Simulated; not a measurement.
# Dielectric response of Li2Se (111) films, part 2 of 5

Aim: the electronic and static ε of antifluorite Li2Se (111) from films of several thicknesses in a field.

Plane-wave DFT, PBE, built-in PAW (set soft_1); PAW set soft_1 (the session's first sound run).

So far. Step 2 (Relaxation, 6 atoms, units 2): The gap is 3.23 eV, with the valence edge 4.71 eV and the conduction edge 1.48 eV under the upper vacuum level.

## Step 3: Atoms held, 6 atoms, units 2, field 0.05 V/Å

A sawtooth potential applies the field, turning back in the middle of the vacuum. With the dipole correction the typed value is the field outside the slab. The induced dipole is small, so the SCF threshold is tight.

File input.yaml:

```yaml
crystal:
  lattice:
    - [4.2426406861, -2.9e-09, 0.0]
    - [-2.1213203406, 3.6742346148, 0.0]
    - [0.0, 0.0, 23.1961524227]
  atoms:
    - { symbol: Li, position: [0.6666666667, 0.3333333333, 0.3963403985] }
    - { symbol: Se, position: [0.3333333333, 0.6666666667, 0.4237330879] }
    - { symbol: Li, position: [0.0, 0.0, 0.4642756741] }
    - { symbol: Li, position: [0.3333333333, 0.6666666667, 0.5357243257] }
    - { symbol: Se, position: [0.0, 0.0, 0.576266912] }
    - { symbol: Li, position: [0.6666666667, 0.3333333333, 0.6036596019] }
kpoints:
  mp_grid: { grid: [6, 6, 1] }
hamiltonian:
  xc: pbe
  pseudopotentials: { kind: paw, paw: { folder: soft_1 } }
scf:
  occupations: { method: fixed }
  convergence: { dr2_threshold: 1.0e-10 }
efield:
  axis: 3
  dipole_correction: true
  ramp_position: 0.97
  ramp_width: 0.06
  amplitude: 0.05
output:
  write_potential: true
  write_density: true
  volumetric_format: npy
```

The run is started by

```
> dft run input.yaml --threads 4 --pin off --max-ram 8192MiB --backend cpu --events-out ev --progress --plain --runs-dir out
```

Numbers of over 12 decimals in the logs are rounded to 6 here.

Output:

```text
[...]
Crystal: 6 atoms, lattice volume = 361.592 Å³
Basis set: ecut = 420 eV, 7043 PW (Γ)
Bands: 28, of which v1, the nominal top of the filled ones, is band 22 counted from 1 (21 counted from 0)
Symmetry: 6 space group operations
k-points: 7 of 36 (time reversal used)
[...]
SCF iter   1: F=—  HF=-11765.230627 eV  |F-HF|=—  |Δ(HF+E_count)|=         —  Δρ=1.57e-2  dr2=3.58e0  ethr=3.10e-3  p=0.032 e·Å  D=1.60e-2 V/Å  ΔV_dip=-0.37 eV  dr2_dipole=1.53e-4  V_vac-E_F(+/−)=9.62/8.93 eV  ⟨swp⟩=5.7  Hψ=807  notcnv=0  defer=25
[...]
SCF iter  12: F=-11763.998498 eV  HF=-11763.998498 eV  |F-HF|=5.46e-12  |Δ(HF+E_count)|=  2.95e-10  Δρ=9.39e-8  dr2=2.59e-11  ethr=1.00e-12  p=0.025 e·Å  D=1.27e-2 V/Å  ΔV_dip=-0.30 eV  dr2_dipole=1.02e-14  V_vac-E_F(+/−)=5.08/4.31 eV  ⟨swp⟩=13.9  Hψ=1128  notcnv=0
SCF 1 converged in 12 iterations: F = -11763.998498 eV  dr2 = 2.59e-11
[...]
WARN: The output density's exchange-correlation potential varies sharply where the density is thin. Do not read a vacuum level from v_tot or v_xc, or from such a field of the output density. On a cell that repeats whose density bears no net charge and no dipole along the vacuum's axis use v_es (v_loc + v_h of the components); under efield.dipole_correction with no amplitude use v_es + v_field, which holds any externa [...]
SCF converged after 12 iterations
[...]
Free energy (F): -11763.998498 eV
[...]
Internal energy: -11763.998498 eV  (E = F + TS)
E sigma→0 (E₀):  -11763.998498 eV
Fermi energy:    -2.364024 eV
Dipole field:    D = 0.012742 V/Å  (p = 0.025462 e·Å, saw-weighted, corrected)
Work function:   not extracted (applied field tilts the vacuum); planar V_es + V_field profile in the machine report
[...]
--- Band table (eV; the first three rows and the last of 7) ---
  k-point 0: bands = [... 18 lower, -2.6065, -2.6065, -2.3640, -2.3640, 0.8554, 1.5449, 2.1783, 2.6202, ... 2 higher]
  k-point 1: bands = [... 18 lower, -3.0416, -2.8782, -2.7820, -2.5456, 1.3188, 1.7325, 2.5143, 2.8257, ... 2 higher]
  k-point 2: bands = [... 18 lower, -3.6400, -3.2988, -2.8835, -2.7448, 1.6170, 2.1887, 2.5001, 3.1609, ... 2 higher]
  k-point 6: bands = [... 18 lower, -4.2730, -3.7864, -3.0414, -3.0075, 2.1265, 3.4446, 3.4729, 3.4792, ... 2 higher]
```

The job ended after 4.9 s (4 threads of Arm Neoverse N1, shared host; peak memory 0.56 GiB; 17 s of CPU time).

In the SCF lines HF is the Harris–Foulkes energy and dr2 the Hartree energy of the density residual, in eV; the loop may stop once dr2 is under the threshold and the program's other checks hold. Hψ counts applications of the Hamiltonian.

This step gave:

```
gap on the k-mesh       : 3.219 eV
dipole along the normal : 0.02546 e·Å
```

The dipole is 0.0255 e·Å, and the gap on the mesh 3.219 eV.

## Step 4: Atoms held, 6 atoms, units 2, field -0.05 V/Å

input.yaml, as its differences from that of step 3:

```diff
@@ -25,3 +25,3 @@
   ramp_width: 0.06
-  amplitude: 0.05
+  amplitude: -0.05
 output:
```

Output:

```text
[...]
Crystal: 6 atoms, lattice volume = 361.592 Å³
Basis set: ecut = 420 eV, 7043 PW (Γ)
Bands: 28, of which v1, the nominal top of the filled ones, is band 22 counted from 1 (21 counted from 0)
Symmetry: 6 space group operations
k-points: 7 of 36 (time reversal used)
[...]
k-point 0: bands = [... 18 lower, -2.6065, -2.6065, -2.3640, -2.3640, 0.8554, 1.5449, 2.1783, 2.6202, ... 2 higher]
  k-point 1: bands = [... 18 lower, -3.0416, -2.8782, -2.7820, -2.5456, 1.3188, 1.7325, 2.5143, 2.8257, ... 2 higher]
  k-point 2: bands = [... 18 lower, -3.6400, -3.2988, -2.8835, -2.7448, 1.6170, 2.1887, 2.5001, 3.1609, ... 2 higher]
  k-point 6: bands = [... 18 lower, -4.2730, -3.7864, -3.0414, -3.0075, 2.1265, 3.4446, 3.4729, 3.4792, ... 2 higher]
[key lines of the parts left out:]
SCF converged after 12 iterations
Free energy (F): -11763.998498 eV
Fermi energy:    -2.364024 eV
Dipole field:    D = -0.012742 V/Å  (p = -0.025462 e·Å, saw-weighted, corrected)
```

Elapsed: 4.4 s, on 4 threads; peak memory 0.55 GiB.

The dipole is -0.0255 e·Å, and the gap on the mesh 3.219 eV.

## Step 5: Response with the atoms held, 6 atoms, units 2

This step: plane-wave DFT, PBE, built-in PAW (set soft_1); response to a field along the normal, atoms held; PAW set soft_1.

The two fields give this film's response with the atoms held: the electronic part.

This step gave:

```yaml
equivalent_conductor_thickness_p_eps_0ae: 5.911 Å
distance_between_the_outer_atoms: 4.809 Å
thickness: 6.928 Å
```

Local field over the applied field, running mean. From the potentials at -0.05 and 0.05 V/Å; running mean over 3.464 Å, taken twice. Local field over applied field against z:

```
z (Å)  local field over applied field
  4.5                           0.991
  5.0                           0.980
  5.5                           0.957
  6.0                           0.916
  6.5                           0.857
  7.0                           0.779
  7.5                           0.685
  8.0                           0.582
  8.5                           0.481
  9.0                           0.391
  9.5                           0.318
 10.0                           0.264
 10.5                           0.230
 11.0                           0.213
 11.5                           0.208
 12.0                           0.210
 12.5                           0.222
 13.0                           0.249
 13.5                           0.295
 14.0                           0.360
 14.5                           0.444
 15.0                           0.542
 15.5                           0.645
 16.0                           0.744
 16.5                           0.829
 17.0                           0.895
 17.5                           0.943
 18.0                           0.972
 18.5                           0.988
```

Electrons, planar mean, per unit field. Induced electron density against z:

z (Å), induced electron density (e/Å³ per V/Å) and a bar from the least value:
```
      4.5    0.00001 ###############
      5.0    0.00001 ###############
      5.5    0.00004 ###############
      6.0    0.00010 ###############
      6.5    0.00026 ################
      7.0    0.00060 ##################
      7.5    0.00131 #####################
      8.0    0.00245 ##########################
      8.5    0.00336 ##############################
      9.0    0.00223 #########################
      9.5    0.00018 ################
     10.0   -0.00012 ##############
     10.5   -0.00117 #########
     11.0   -0.00266 ###
     11.5   -0.00055 ############
     12.0    0.00206 ########################
     12.5    0.00211 ########################
     13.0    0.00026 ################
     13.5   -0.00012 ##############
     14.0   -0.00116 ##########
     14.5   -0.00326 
     15.0   -0.00292 ##
     15.5   -0.00171 #######
     16.0   -0.00083 ###########
     16.5   -0.00036 #############
     17.0   -0.00015 ##############
     17.5   -0.00006 ###############
     18.0   -0.00002 ###############
     18.5   -0.00001 ###############
```

By hand: between -0.05 and 0.05 V/Å the dipole changes by 0.05092 e·Å, a slope of 0.5092 e·Å²/V. A perfect conductor of thickness t has p = ε₀AEt, so t = 180.95 × 0.5092 / 15.588 = 5.91 Å (e/ε₀ = 180.95 V·Å, A in Å²).

The induced dipole is that of a conductor 5.91 Å thick.

## Step 6: Field on, atoms free, 6 atoms, field 0.05 V/Å

This step: plane-wave DFT, PBE, built-in PAW (set soft_1); PAW set soft_1.

Now the atoms may follow the field. A weak field makes forces of meV/Å to tens of meV/Å, so the force tolerance is set well below the usual one.

input.yaml, as its differences from that of step 4:

```diff
@@ -25,3 +25,6 @@
   ramp_width: 0.06
-  amplitude: -0.05
+  amplitude: 0.05
+relax:
+  f_tol: 0.0006
+  max_steps: 70
 output:
```

Output:

```text
[...]
Crystal: 6 atoms, lattice volume = 361.592 Å³
Basis set: ecut = 420 eV, 7043 PW (Γ), exchange–correlation on 60×60×320 points (8 copies of the dense FFT grid, shifted against one another)
Bands: 28, of which v1, the nominal top of the filled ones, is band 22 counted from 1 (21 counted from 0)
Symmetry: 6 space group operations
k-points: 7 of 36 (time reversal used)
[...]
SCF iter   1: F=—  HF=-11765.230651 eV  |F-HF|=—  |Δ(HF+E_count)|=         —  Δρ=1.57e-2  dr2=3.58e0  ethr=3.10e-3  p=0.032 e·Å  D=1.60e-2 V/Å  ΔV_dip=-0.37 eV  dr2_dipole=1.53e-4  V_vac-E_F(+/−)=9.62/8.93 eV  ⟨swp⟩=5.7  Hψ=807  notcnv=0  defer=25
[...]
SCF iter  12: F=-11763.998526 eV  HF=-11763.998526 eV  |F-HF|=3.95e-10  |Δ(HF+E_count)|=  7.33e-10  Δρ=9.17e-8  dr2=2.59e-11  ethr=1.00e-12  p=0.025 e·Å  D=1.27e-2 V/Å  ΔV_dip=-0.30 eV  dr2_dipole=4.90e-15  V_vac-E_F(+/−)=5.08/4.31 eV  ⟨swp⟩=6.4  Hψ=888  notcnv=0
SCF 1 converged in 12 iterations: F = -11763.998526 eV  dr2 = 2.59e-11
[...]
relax step   1: F+E_penalty+E_count = -11763.99852635 eV  Δ(F+E_penalty+E_count) = +0.000e0 eV  max|allowed force component| = 2.092e-2 eV/Å  Δτ_max = 0.0000 Å  (12 SCF iters, accepted)
[...]
SCF iter   7: F=-11763.998637 eV  HF=-11763.998637 eV  |F-HF|=3.51e-10  |Δ(HF+E_count)|=   2.42e-9  Δρ=1.84e-7  dr2=7.08e-11  ethr=1.00e-12  p=0.033 e·Å  D=1.63e-2 V/Å  ΔV_dip=-0.38 eV  dr2_dipole=1.52e-12  V_vac-E_F(+/−)=5.04/4.36 eV  ⟨swp⟩=7.1  Hψ=937  notcnv=0
SCF 2 converged in 7 iterations: F = -11763.998637 eV  dr2 = 7.08e-11
relax step   2: F+E_penalty+E_count = -11763.99863652 eV  Δ(F+E_penalty+E_count) = -1.102e-4 eV  max|allowed force component| = 8.038e-3 eV/Å  Δτ_max = 0.0063 Å  (7 SCF iters, accepted)
SCF iter   1: F=—  HF=-11763.998722 eV  |F-HF|=—  |Δ(HF+E_count)|=         —  Δρ=2.76e-5  dr2=2.45e-5  ethr=5.49e-7  p=0.033 e·Å  D=1.63e-2 V/Å  ΔV_dip=-0.38 eV  dr2_dipole=1.15e-5  V_vac-E_F(+/−)=5.04/4.36 eV  ⟨swp⟩=2.9  Hψ=379  notcnv=0  defer=26
[...]
SCF iter   6: F=-11763.998655 eV  HF=-11763.998655 eV  |F-HF|=3.82e-10  |Δ(HF+E_count)|=   2.15e-9  Δρ=1.47e-7  dr2=4.74e-11  ethr=1.00e-12  p=0.031 e·Å  D=1.53e-2 V/Å  ΔV_dip=-0.36 eV  dr2_dipole=2.04e-13  V_vac-E_F(+/−)=5.05/4.34 eV  ⟨swp⟩=7.0  Hψ=933  notcnv=0
SCF 3 converged in 6 iterations: F = -11763.998655 eV  dr2 = 4.74e-11
relax step   3: F+E_penalty+E_count = -11763.99865500 eV  Δ(F+E_penalty+E_count) = -1.848e-5 eV  max|allowed force component| = 2.663e-5 eV/Å  Δτ_max = 0.0017 Å  (6 SCF iters, accepted)
NSCF: frozen V_eff on 7 k-points
the band table was solved once a step of the walk had ended and its energy, with any forces and stress, was formed, with the checks that follow a solve (1428 applications of the Hamiltonian). They found nothing against the state; the energy, forces and stress were not computed again (output.eigenvalues in the input reference)
SCF converged after 6 iterations
[...]
Free energy (F): -11763.998655 eV
[...]
Internal energy: -11763.998655 eV  (E = F + TS)
E sigma→0 (E₀):  -11763.998655 eV
Fermi energy:    -2.365388 eV
Dipole field:    D = 0.015312 V/Å  (p = 0.030598 e·Å, saw-weighted, corrected)
Work function:   not extracted (applied field tilts the vacuum); planar V_es + V_field profile in the machine report
[...]
--- Forces (eV/Å), atoms counted from 1 ---
  atom   1  Li     0.00000000     0.00000000    -0.00002268
  atom   2  Se     0.00000000     0.00000000     0.00001569
  atom   3  Li     0.00000000    -0.00000000     0.00002594
  atom   4  Li     0.00000000     0.00000000    -0.00000482
  atom   5  Se    -0.00000000    -0.00000000    -0.00002718
  atom   6  Li    -0.00000000    -0.00000000     0.00000891
  max |Σ_I F_I| component: 4.12e-6 eV/Å
--- Band table (eV; the first three rows and the last of 7) ---
  k-point 0: bands = [... 18 lower, -2.6061, -2.6061, -2.3654, -2.3654, 0.8590, 1.5434, 2.1949, 2.6383, ... 2 higher]
  k-point 1: bands = [... 18 lower, -3.0428, -2.8780, -2.7826, -2.5467, 1.3266, 1.7252, 2.5326, 2.8432, ... 2 higher]
  k-point 2: bands = [... 18 lower, -3.6402, -3.2988, -2.8844, -2.7455, 1.6183, 2.1930, 2.4953, 3.1613, ... 2 higher]
  k-point 6: bands = [... 18 lower, -4.2794, -3.7870, -3.0305, -3.0193, 2.1262, 3.4616, 3.4636, 3.4742, ... 2 higher]
--- Relaxed structure (3 steps of the walk, 3 accepted, 0 SCFs on fresh bases) ---
  F+E_penalty+E_count = -11763.99865500 eV   max|allowed force component| = 2.663e-5 eV/Å
  atoms:
    - { symbol: Li, position: [0.666667, 0.333333, 0.396538] }
    - { symbol: Se, position: [0.333333, 0.666667, 0.423561] }
    - { symbol: Li, position: [0, 0, 0.464272] }
    - { symbol: Li, position: [0.333333, 0.666667, 0.535706] }
    - { symbol: Se, position: [0, 0, 0.576091] }
    - { symbol: Li, position: [0.666667, 0.333333, 0.603832] }
```

The job ended after 8.4 s (4 threads; peak memory 0.58 GiB; 31 s of CPU time).

Hardly anything moved in the relaxation; the energy changed by under 0.2 meV an atom.

This step gave:

```
gap on the k-mesh       : 3.224 eV
dipole along the normal : 0.03060 e·Å
```

The relaxation took 3 steps and lowered the energy by 1.3e-4 eV; the largest force on the free atoms ends at 2.7e-5 eV/Å.

The dipole is 0.0306 e·Å, and the gap on the mesh 3.224 eV.

## Step 7: Relaxing in the field, 6 atoms, field -0.05 V/Å

The opposite sign, again from the field-free geometry; the difference of the two cancels what relaxes without a field.

input.yaml, as its differences from that of step 6:

```diff
@@ -25,3 +25,3 @@
   ramp_width: 0.06
-  amplitude: 0.05
+  amplitude: -0.05
 relax:
```

Output:

```text
[...]
Crystal: 6 atoms, lattice volume = 361.592 Å³
Basis set: ecut = 420 eV, 7043 PW (Γ), exchange–correlation on 60×60×320 points (8 copies of the dense FFT grid, shifted against one another)
Bands: 28, of which v1, the nominal top of the filled ones, is band 22 counted from 1 (21 counted from 0)
Symmetry: 6 space group operations
k-points: 7 of 36 (time reversal used)
[...]
F+E_penalty+E_count = -11763.99865500 eV   max|allowed force component| = 2.634e-5 eV/Å
  atoms:
    - { symbol: Li, position: [0.666667, 0.333333, 0.396168] }
    - { symbol: Se, position: [0.333333, 0.666667, 0.423909] }
    - { symbol: Li, position: [0, 0, 0.464294] }
    - { symbol: Li, position: [0.333333, 0.666667, 0.535728] }
    - { symbol: Se, position: [0, 0, 0.576439] }
    - { symbol: Li, position: [0.666667, 0.333333, 0.603462] }
[key lines of the parts left out:]
SCF converged after 6 iterations
Free energy (F): -11763.998655 eV
Fermi energy:    -2.365388 eV
Dipole field:    D = -0.015312 V/Å  (p = -0.030598 e·Å, saw-weighted, corrected)
```

It took 8.4 s on 4 threads; peak memory 0.58 GiB.

No atom moved by 0.005 Å in the relaxation.

The relaxation took 3 steps and lowered the energy by 1.3e-4 eV; the largest force on the free atoms ends at 2.6e-5 eV/Å.

The dipole is -0.0306 e·Å, and the gap on the mesh 3.224 eV.

## Step 8: Response with the atoms relaxed, 6 atoms, units 2

This step: plane-wave DFT, PBE, built-in PAW (set soft_1); response to a field along the normal, atoms relaxed; PAW set soft_1.

The two relaxed runs give the static response.

This step gave:

| Item | Value |
| --- | --- |
| equivalent conductor thickness p/(ε₀AE) | 7.104 Å |
| distance between the outer atoms | 4.808 Å |

Local field over the applied field, running mean. From the potentials at -0.05 and 0.05 V/Å; running mean over 3.464 Å, taken twice. Local field over applied field against z:

z (Å), local field over applied field and a bar from the least value:
```
     4.20      0.995 ##############################
     4.64      0.990 ##############################
     5.07      0.977 #############################
     5.36      0.963 #############################
     5.80      0.911 ###########################
     6.23      0.840 #########################
     6.67      0.755 ######################
     6.96      0.696 ####################
     7.39      0.612 #################
     7.83      0.510 ##############
     8.26      0.400 ##########
     8.55      0.327 #######
     8.99      0.230 ####
     9.42      0.180 ##
     9.86      0.166 ##
    10.15      0.167 ##
    10.58      0.150 #
    11.02      0.120 
    11.45      0.106 
    11.74      0.106 
    12.18      0.120 
    12.61      0.150 #
    13.05      0.167 ##
    13.34      0.166 ##
    13.77      0.180 ##
    14.21      0.230 ####
    14.64      0.327 #######
    14.93      0.400 ##########
    15.37      0.510 ##############
    15.80      0.612 #################
    16.24      0.696 ####################
    16.53      0.755 ######################
    16.96      0.840 #########################
    17.40      0.911 ###########################
    17.83      0.963 #############################
    18.12      0.977 #############################
    18.56      0.990 ##############################
    18.99      0.995 ##############################
```

The induced dipole is that of a conductor 7.10 Å thick.

[end of part 2 of 5]

[Logs are printed without paths, hosts, clocks, repeated set-up lines and the standing remarks that a program may print on its own settings, such as how far it seeks lower states.]

[Hosts, paths, dates, database ids (printed as entryN), source tags and the programs' standing remarks are cut or masked in the printed files.]

[Maps of the electrostatic potential energy from the program leave out the sawtooth potential of an applied field or a dipole correction, so their vacuum need not be flat; planar profiles and work functions include it.]
